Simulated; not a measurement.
# Photoemission of amorphous Al2O3, part 2 of 6

How wide do site differences make the core lines of amorphous Al2O3?

DFT, r2SCAN, plane-wave PAW, default files, scalar-relativistic.

So far: The starting structure; Relaxing the atoms.

## 3. Dynamics at 3500 K

A short run with the thermostat set to 3500 K, starting from rest and too brief to equilibrate, lets the random network rearrange; the cutoff and mesh are cut down, since only a plausible structure is wanted.

input.yaml reads:

```yaml
crystal:
  lattice:
    - [6.8943445962, 0.0, 0.0]
    - [0.0, 6.8943445962, 0.0]
    - [0.0, 0.0, 6.8943445962]
  atoms:
    - { symbol: Al, position: [0.7724108177, 0.7356961074, 0.5313540149] }
    - { symbol: Al, position: [0.1887976751, 0.1245141195, 0.2904575843] }
    - { symbol: Al, position: [1.0159232034, 0.7203519738, 0.239315695] }
    - { symbol: Al, position: [0.4309695247, 1.0519394589, 0.9059084156] }
    - { symbol: Al, position: [0.8058020264, 0.2105421005, 0.5703571313] }
    - { symbol: Al, position: [0.2817102016, 0.4443012885, 0.9945101882] }
    - { symbol: Al, position: [0.6340390051, 0.4494400749, 0.2381636251] }
    - { symbol: Al, position: [0.8820824176, 0.4385030555, 0.9020483612] }
    - { symbol: Al, position: [0.2706911695, 0.6954323242, 0.6193527712] }
    - { symbol: Al, position: [0.8386040906, 0.0682404523, -0.0031525562] }
    - { symbol: Al, position: [0.5278394597, 0.6948669408, 0.8732914759] }
    - { symbol: Al, position: [0.5052552122, 0.0392246226, 0.4845271477] }
    - { symbol: O, position: [0.772186011, -0.0187476184, 0.4756431586] }
    - { symbol: O, position: [-0.0544771618, 0.2141943819, 0.7911561946] }
    - { symbol: O, position: [0.0559750754, 0.7285038484, 0.4970960792] }
    - { symbol: O, position: [-0.0057677222, 0.2856411545, 0.3903221217] }
    - { symbol: O, position: [0.7838076347, 0.6387164852, 0.293359019] }
    - { symbol: O, position: [0.3517375152, 0.5024018491, 0.7625480681] }
    - { symbol: O, position: [0.4660611464, 0.5765554101, 0.1014151012] }
    - { symbol: O, position: [0.7573872989, 0.6065970786, 0.7626821911] }
    - { symbol: O, position: [0.5034848836, 0.7664282372, 0.5397581418] }
    - { symbol: O, position: [0.5585662751, 0.148423071, 0.7188082637] }
    - { symbol: O, position: [0.059307501, 0.5548286978, 0.0418858698] }
    - { symbol: O, position: [0.6037766071, 0.2990661159, 0.425075928] }
    - { symbol: O, position: [0.6386998499, 0.910931663, 0.9887434794] }
    - { symbol: O, position: [1.0201486528, 0.9616291466, 0.1475826686] }
    - { symbol: O, position: [0.1995802744, 0.3688545086, 0.4044124922] }
    - { symbol: O, position: [0.302589448, 0.8488735422, 0.8333832442] }
    - { symbol: O, position: [0.2957947656, 0.2027194447, 0.0572834881] }
    - { symbol: O, position: [0.7420945556, 0.3005999805, 0.0634477407] }
kpoints:
  mp_grid: { grid: [1, 1, 1] }
scf:
  occupations: { method: fermi_dirac, width: 0.1 }
  n_extra_bands: 21
hamiltonian:
  xc: r2scan
  pseudopotentials: { kind: paw }
output:
  forces: true
basis:
  ecutwfc: 320
md:
  timestep: 1.5
  n_steps: 150
  ensemble: nvt_langevin
  temperature: 3500
  seed: 0
```

On the command line:

```console
dft run input.yaml --threads 3 --pin off --max-ram 8192MiB --backend cpu --events-out ev --progress --plain --runs-dir out
```

Numbers of over 12 decimals in the logs are rounded to 6 here.

What it wrote:

```text
Warning: md: disabling space-group detection — thermal motion breaks the input geometry's symmetry, so no spatial operation reduces the k-mesh or symmetrises the density; time reversal is kept, so that k and −k are solved as one point where they differ and the mesh holds both, and exact exchange and, on two spinor components, a DFT+U term hold to it where the run has them: on two components no moment then forms, and  [...]
[...]
Crystal: 30 atoms, lattice volume = 327.702 Å³
Basis set: ecut = 320 eV, 4337 PW (Γ), exchange–correlation on 180×180×180 points (64 copies of the dense FFT grid, shifted against one another)
Bands: 93, of which v1, the nominal top of the filled ones, is band 72 counted from 1 (71 counted from 0)
Symmetry: 1 space group operations
k-points: 1
[...]
SCF iter   1: F=—  HF=-16750.873717 eV  |F-HF|=—  |Δ(HF+E_count)|=         —  Δρ=1.35e-2  dr2=2.55e-1  dr2_τ=1.97e0  ethr=1.77e-3  ⟨swp⟩=6.0  Hψ=416  notcnv=0  defer=7
[...]
SCF iter  10: F=-16752.049021 eV  HF=-16752.049021 eV  |F-HF|=3.19e-9  |Δ(HF+E_count)|=   1.51e-8  Δρ=1.73e-6  dr2=8.59e-9  dr2_τ=1.19e-9  ethr=2.08e-11  ⟨swp⟩=4.0  Hψ=286  notcnv=0
SCF 1 converged in 10 iterations: F = -16752.049021 eV  dr2 = 8.59e-9
[...]
md step     0: t =     0.00 fs  T =     0.0 K  F+E_penalty+E_count = -16752.04902109 eV  E_kin = 0.000000 eV  (10 SCF iters)
[...]
SCF iter   7: F=-16752.045549 eV  HF=-16752.045549 eV  |F-HF|=1.89e-9  |Δ(HF+E_count)|=   8.29e-9  Δρ=2.16e-6  dr2=1.04e-8  dr2_τ=7.87e-10  ethr=2.08e-11  ⟨swp⟩=4.0  Hψ=283  notcnv=0
SCF 2 converged in 7 iterations: F = -16752.045549 eV  dr2 = 1.04e-8
md step     1: t =     1.50 fs  T =   109.7 K  F+E_penalty+E_count = -16752.04554935 eV  E_kin = 0.425421 eV  (7 SCF iters)
[...]
SCF iter   8: F=-16752.016994 eV  HF=-16752.016994 eV  |F-HF|=4.69e-9  |Δ(HF+E_count)|=   2.91e-8  Δρ=1.80e-6  dr2=8.70e-9  dr2_τ=1.13e-9  ethr=2.08e-11  ⟨swp⟩=4.0  Hψ=288  notcnv=0
SCF 3 converged in 8 iterations: F = -16752.016994 eV  dr2 = 8.70e-9
md step     2: t =     3.00 fs  T =   228.2 K  F+E_penalty+E_count = -16752.01699425 eV  E_kin = 0.885030 eV  (8 SCF iters)
[... from here on, the SCF cycles and remarks between the steps are left out ...]
md step     3: t =     4.50 fs  T =   313.5 K  F+E_penalty+E_count = -16751.94190946 eV  E_kin = 1.215776 eV  (8 SCF iters)
md step     4: t =     6.00 fs  T =   356.7 K  F+E_penalty+E_count = -16751.82284278 eV  E_kin = 1.383042 eV  (9 SCF iters)
md step     5: t =     7.50 fs  T =   393.8 K  F+E_penalty+E_count = -16751.67799612 eV  E_kin = 1.527082 eV  (7 SCF iters)
md step     6: t =     9.00 fs  T =   502.0 K  F+E_penalty+E_count = -16751.52359347 eV  E_kin = 1.946754 eV  (7 SCF iters)
md step     7: t =    10.50 fs  T =   554.8 K  F+E_penalty+E_count = -16751.34797223 eV  E_kin = 2.151576 eV  (7 SCF iters)
md step     8: t =    12.00 fs  T =   558.5 K  F+E_penalty+E_count = -16751.15203413 eV  E_kin = 2.165633 eV  (7 SCF iters)
md step     9: t =    13.50 fs  T =   591.4 K  F+E_penalty+E_count = -16750.95116016 eV  E_kin = 2.293238 eV  (7 SCF iters)
md step    10: t =    15.00 fs  T =   737.0 K  F+E_penalty+E_count = -16750.73452371 eV  E_kin = 2.858017 eV  (9 SCF iters)
md step    11: t =    16.50 fs  T =   752.7 K  F+E_penalty+E_count = -16750.49234442 eV  E_kin = 2.918889 eV  (7 SCF iters)
md step    12: t =    18.00 fs  T =   719.2 K  F+E_penalty+E_count = -16750.23543119 eV  E_kin = 2.788791 eV  (7 SCF iters)
md step    13: t =    19.50 fs  T =   832.9 K  F+E_penalty+E_count = -16750.01088886 eV  E_kin = 3.229804 eV  (7 SCF iters)
md step    14: t =    21.00 fs  T =   842.0 K  F+E_penalty+E_count = -16749.83748188 eV  E_kin = 3.265158 eV  (7 SCF iters)
md step    15: t =    22.50 fs  T =   943.5 K  F+E_penalty+E_count = -16749.68165527 eV  E_kin = 3.658829 eV  (7 SCF iters)
md step    16: t =    24.00 fs  T =  1007.9 K  F+E_penalty+E_count = -16749.55391540 eV  E_kin = 3.908406 eV  (7 SCF iters)
md step    17: t =    25.50 fs  T =  1140.4 K  F+E_penalty+E_count = -16749.42597663 eV  E_kin = 4.422355 eV  (7 SCF iters)
md step    18: t =    27.00 fs  T =  1105.6 K  F+E_penalty+E_count = -16749.25156403 eV  E_kin = 4.287412 eV  (7 SCF iters)
md step    19: t =    28.50 fs  T =  1163.7 K  F+E_penalty+E_count = -16749.03880693 eV  E_kin = 4.512595 eV  (7 SCF iters)
md step    20: t =    30.00 fs  T =  1231.7 K  F+E_penalty+E_count = -16748.81924612 eV  E_kin = 4.776268 eV  (9 SCF iters)
md step    21: t =    31.50 fs  T =  1185.7 K  F+E_penalty+E_count = -16748.61191878 eV  E_kin = 4.597905 eV  (7 SCF iters)
md step    22: t =    33.00 fs  T =  1191.5 K  F+E_penalty+E_count = -16748.44780961 eV  E_kin = 4.620366 eV  (7 SCF iters)
md step    23: t =    34.50 fs  T =  1163.1 K  F+E_penalty+E_count = -16748.32424285 eV  E_kin = 4.510159 eV  (8 SCF iters)
md step    24: t =    36.00 fs  T =  1125.7 K  F+E_penalty+E_count = -16748.20812223 eV  E_kin = 4.365377 eV  (7 SCF iters)
md step    25: t =    37.50 fs  T =  1201.7 K  F+E_penalty+E_count = -16748.09335265 eV  E_kin = 4.660060 eV  (7 SCF iters)
md step    26: t =    39.00 fs  T =  1240.0 K  F+E_penalty+E_count = -16747.97868509 eV  E_kin = 4.808381 eV  (7 SCF iters)
md step    27: t =    40.50 fs  T =  1326.3 K  F+E_penalty+E_count = -16747.82257247 eV  E_kin = 5.143234 eV  (7 SCF iters)
md step    28: t =    42.00 fs  T =  1334.4 K  F+E_penalty+E_count = -16747.57169438 eV  E_kin = 5.174434 eV  (7 SCF iters)
md step    29: t =    43.50 fs  T =  1401.6 K  F+E_penalty+E_count = -16747.20518207 eV  E_kin = 5.434933 eV  (7 SCF iters)
md step    30: t =    45.00 fs  T =  1354.2 K  F+E_penalty+E_count = -16746.73166915 eV  E_kin = 5.251258 eV  (9 SCF iters)
md step    31: t =    46.50 fs  T =  1292.1 K  F+E_penalty+E_count = -16746.21881003 eV  E_kin = 5.010660 eV  (7 SCF iters)
md step    32: t =    48.00 fs  T =  1215.4 K  F+E_penalty+E_count = -16745.73833851 eV  E_kin = 4.713158 eV  (7 SCF iters)
md step    33: t =    49.50 fs  T =  1171.9 K  F+E_penalty+E_count = -16745.40736599 eV  E_kin = 4.544311 eV  (7 SCF iters)
md step    34: t =    51.00 fs  T =  1222.4 K  F+E_penalty+E_count = -16745.27215687 eV  E_kin = 4.740274 eV  (7 SCF iters)
md step    35: t =    52.50 fs  T =  1410.9 K  F+E_penalty+E_count = -16745.26570568 eV  E_kin = 5.471021 eV  (7 SCF iters)
md step    36: t =    54.00 fs  T =  1421.7 K  F+E_penalty+E_count = -16745.33696248 eV  E_kin = 5.513061 eV  (7 SCF iters)
md step    37: t =    55.50 fs  T =  1484.5 K  F+E_penalty+E_count = -16745.43772076 eV  E_kin = 5.756760 eV  (7 SCF iters)
md step    38: t =    57.00 fs  T =  1582.7 K  F+E_penalty+E_count = -16745.59343919 eV  E_kin = 6.137355 eV  (7 SCF iters)
md step    39: t =    58.50 fs  T =  1636.8 K  F+E_penalty+E_count = -16745.80442001 eV  E_kin = 6.347144 eV  (8 SCF iters)
[...]
md step    56: t =    84.00 fs  T =  2377.6 K  F+E_penalty+E_count = -16744.20438232 eV  E_kin = 9.219811 eV  (7 SCF iters)
md step    57: t =    85.50 fs  T =  2441.2 K  F+E_penalty+E_count = -16744.25916967 eV  E_kin = 9.466414 eV  (7 SCF iters)
md step    58: t =    87.00 fs  T =  2448.0 K  F+E_penalty+E_count = -16744.25704121 eV  E_kin = 9.492975 eV  (7 SCF iters)
md step    59: t =    88.50 fs  T =  2355.1 K  F+E_penalty+E_count = -16744.15436844 eV  E_kin = 9.132790 eV  (7 SCF iters)
md step    60: t =    90.00 fs  T =  2237.6 K  F+E_penalty+E_count = -16743.85569184 eV  E_kin = 8.676864 eV  (9 SCF iters)
md step    61: t =    91.50 fs  T =  2219.0 K  F+E_penalty+E_count = -16743.42517776 eV  E_kin = 8.604753 eV  (7 SCF iters)
md step    62: t =    93.00 fs  T =  2096.1 K  F+E_penalty+E_count = -16742.96093912 eV  E_kin = 8.128304 eV  (7 SCF iters)
md step    63: t =    94.50 fs  T =  1997.9 K  F+E_penalty+E_count = -16742.52815396 eV  E_kin = 7.747500 eV  (7 SCF iters)
md step    64: t =    96.00 fs  T =  2095.5 K  F+E_penalty+E_count = -16742.20481032 eV  E_kin = 8.125834 eV  (7 SCF iters)
md step    65: t =    97.50 fs  T =  2052.5 K  F+E_penalty+E_count = -16742.02627207 eV  E_kin = 7.959146 eV  (7 SCF iters)
md step    66: t =    99.00 fs  T =  2072.7 K  F+E_penalty+E_count = -16742.08020619 eV  E_kin = 8.037352 eV  (7 SCF iters)
SCF iter   1: F=—  HF=-16742.372158 eV  |F-HF|=—  |Δ(HF+E_count)|=         —  Δρ=1.18e-3  dr2=2.54e-3  dr2_τ=1.77e-2  ethr=2.26e-5  ⟨swp⟩=4.0  Hψ=223  notcnv=0  defer=15
[...]
SCF iter   7: F=-16742.372369 eV  HF=-16742.372369 eV  |F-HF|=7.02e-9  |Δ(HF+E_count)|=   1.03e-8  Δρ=2.73e-6  dr2=1.87e-8  dr2_τ=2.96e-9  ethr=2.08e-11  ⟨swp⟩=4.0  Hψ=297  notcnv=0
SCF 68 converged in 7 iterations: F = -16742.372369 eV  dr2 = 1.87e-8
[...]
md step    67: t =   100.50 fs  T =  2271.8 K  F+E_penalty+E_count = -16742.37236871 eV  E_kin = 8.809723 eV  (7 SCF iters)
SCF iter   1: F=—  HF=-16742.803883 eV  |F-HF|=—  |Δ(HF+E_count)|=         —  Δρ=1.28e-3  dr2=2.56e-3  dr2_τ=1.54e-2  ethr=1.76e-5  ⟨swp⟩=4.0  Hψ=264  notcnv=0  defer=15
[...]
SCF iter   2: F=—  HF=-16742.804326 eV  |F-HF|=—  |Δ(HF+E_count)|=   4.43e-4
```

It took 8.9 min on 3 threads of Intel Xeon at 2.80GHz (Skylake/Cascade Lake), shared host; peak memory 0.76 GiB.

In the SCF lines HF is the Harris–Foulkes energy and dr2 the Hartree energy of the density residual, in eV; the loop may stop once dr2 is under the threshold and the program's other checks hold. Hψ counts applications of the Hamiltonian.

Rows from the run:

```csv
time (fs),T (K),potential (meV/atom)
0.0,0,0.0
15.0,737,43.8
30.0,1232,107.7
45.0,1354,177.2
60.0,1913,202.6
75.0,2040,249.2
90.0,2238,273.1
105.0,2457,284.2
120.0,1899,322.8
135.0,2876,285.9
150.0,3456,249.2
165.0,2301,329.3
180.0,2924,363.8
195.0,2946,363.3
210.0,2745,352.9
225.0,2612,376.5
```

Mean square displacement at the end: Al 0.29 Å², O 0.33 Å².

Positions (Å) and forces (eV/Å) at 225.0 fs:

```xyz
30
Lattice="6.894 0.000 0.000 0.000 6.894 0.000 0.000 0.000 6.894" Properties=species:S:1:pos:R:3:forces:R:3 pbc="T T T"
Al    6.291    5.496    3.161   -1.858   -2.656   -0.978
Al    1.449    1.728    1.525   -0.280   -1.564   -2.185
Al    7.702    5.594    0.923   -0.002    1.610    1.069
Al    3.246    7.441    5.682   -2.914    3.719    0.164
Al    5.683    1.698    3.851    4.832    1.028   -2.615
Al    2.557    3.394    6.149   -0.219   -0.054   -0.923
Al    4.669    3.854    1.294    0.161    1.479    0.097
Al    6.378    3.806    5.931    2.799   -5.377    1.558
Al    2.490    4.411    3.389    0.807   -1.347   -0.418
Al    5.741    0.937   -0.568    5.223    2.180    4.113
Al    4.291    5.523    5.658    2.694   -2.577   -2.626
Al    3.791    0.008    2.436    0.700   -2.408   -0.228
O     5.555    0.056    3.152   -1.819    3.986   -1.407
O     0.203    1.831    5.168   -3.156    1.836   -1.629
O     1.049    5.486    3.038    2.956   -0.777   -1.287
O    -0.047    2.468    2.245    7.063   -1.371   -0.047
O     6.150    5.070    1.385   -1.561   -1.602   -0.830
O     3.076    3.143    4.506   -0.181    2.527    2.465
O     3.586    4.717    0.005   -1.233   -5.810    1.744
O     5.751    4.786    4.720   -1.273    1.158    1.348
O     4.050    5.006    2.636   -0.937   -0.251   -1.503
O     4.730    1.132    5.030   -4.600   -0.546   -0.117
O     1.061    4.316   -0.266   -0.091   -0.328   -1.142
O     5.607    2.779    2.346   -7.788   -0.156    4.162
O     4.442    6.723    6.995    0.589    2.118   -1.486
O     7.317    7.308    0.401    0.416   -1.460    1.260
O     2.269    2.941    2.357    1.221    1.208   -2.432
O     3.066    6.059    4.501    0.106    1.848    2.585
O     2.536    1.752   -0.226   -0.906    0.171    1.987
O     5.461    2.600    0.068   -0.751    3.416   -0.700
```

From the last frames. The pair distribution g(r) by r; read off at these points:

```csv
r (Å),O–O,O–Al,Al–Al
0.03,0,0,0
0.15,0,0,0
0.27,0,0,0
0.39,0,0,0
0.57,0,0,0
0.69,0,0,0
0.81,0,0,0
0.94,0,0,0
1.06,0,0,0
1.18,0,0,0
1.30,0.396,0,0
1.42,0.166,0,0
1.60,0.131,1.08,0
1.72,0,4.99,0
1.84,0,5.91,0
1.96,0,1.82,0
2.08,0,0.924,0
2.20,0.413,0,0.464
2.32,1.36,0.464,0.139
2.50,1.06,0.120,0.239
2.62,3.05,0.182,1.96
2.74,2.70,0.266,0.697
2.87,1.46,0.274,1.92
2.99,1.35,0.842,2.95
3.11,1.83,0.855,1.01
3.23,1.31,0.696,1.15
3.41,0.431,1.12,0.711
3.53,0.723,0.824,1.21
3.65,0.501,0.939,0.676
3.77,0.657,1.16,1.11
3.89,0.661,1.59,0.892
4.01,0.684,1.43,1.31
4.13,0.684,1.03,1.23
4.25,0.609,1.34,0.664
4.43,0.662,1.04,1.99
4.55,0.933,1.04,0.796
4.68,1.30,1.01,0.893
4.74,1.71,1.14,0.636
4.80,1.52,0.783,1.31
```

Beyond half the shortest lattice vector, 3.4 Å, g(r) counts periodic images.

Numbers from this step:

```
free energy       : -16740.7540 eV
Fermi energy      : 7.573 eV
gap by band count : 2.769 eV
```

(Part 2 of 6 ends here.)

[Logs are printed without paths, hosts, clocks, repeated set-up lines and the standing remarks that a program may print on its own settings, such as how far it seeks lower states.]

[Hosts, paths, dates, database ids (printed as entryN), source tags and the programs' standing remarks are cut or masked in the printed files.]

[Maps of the electrostatic potential energy from the program leave out the sawtooth potential of an applied field or a dipole correction, so their vacuum need not be flat; work functions include it.]
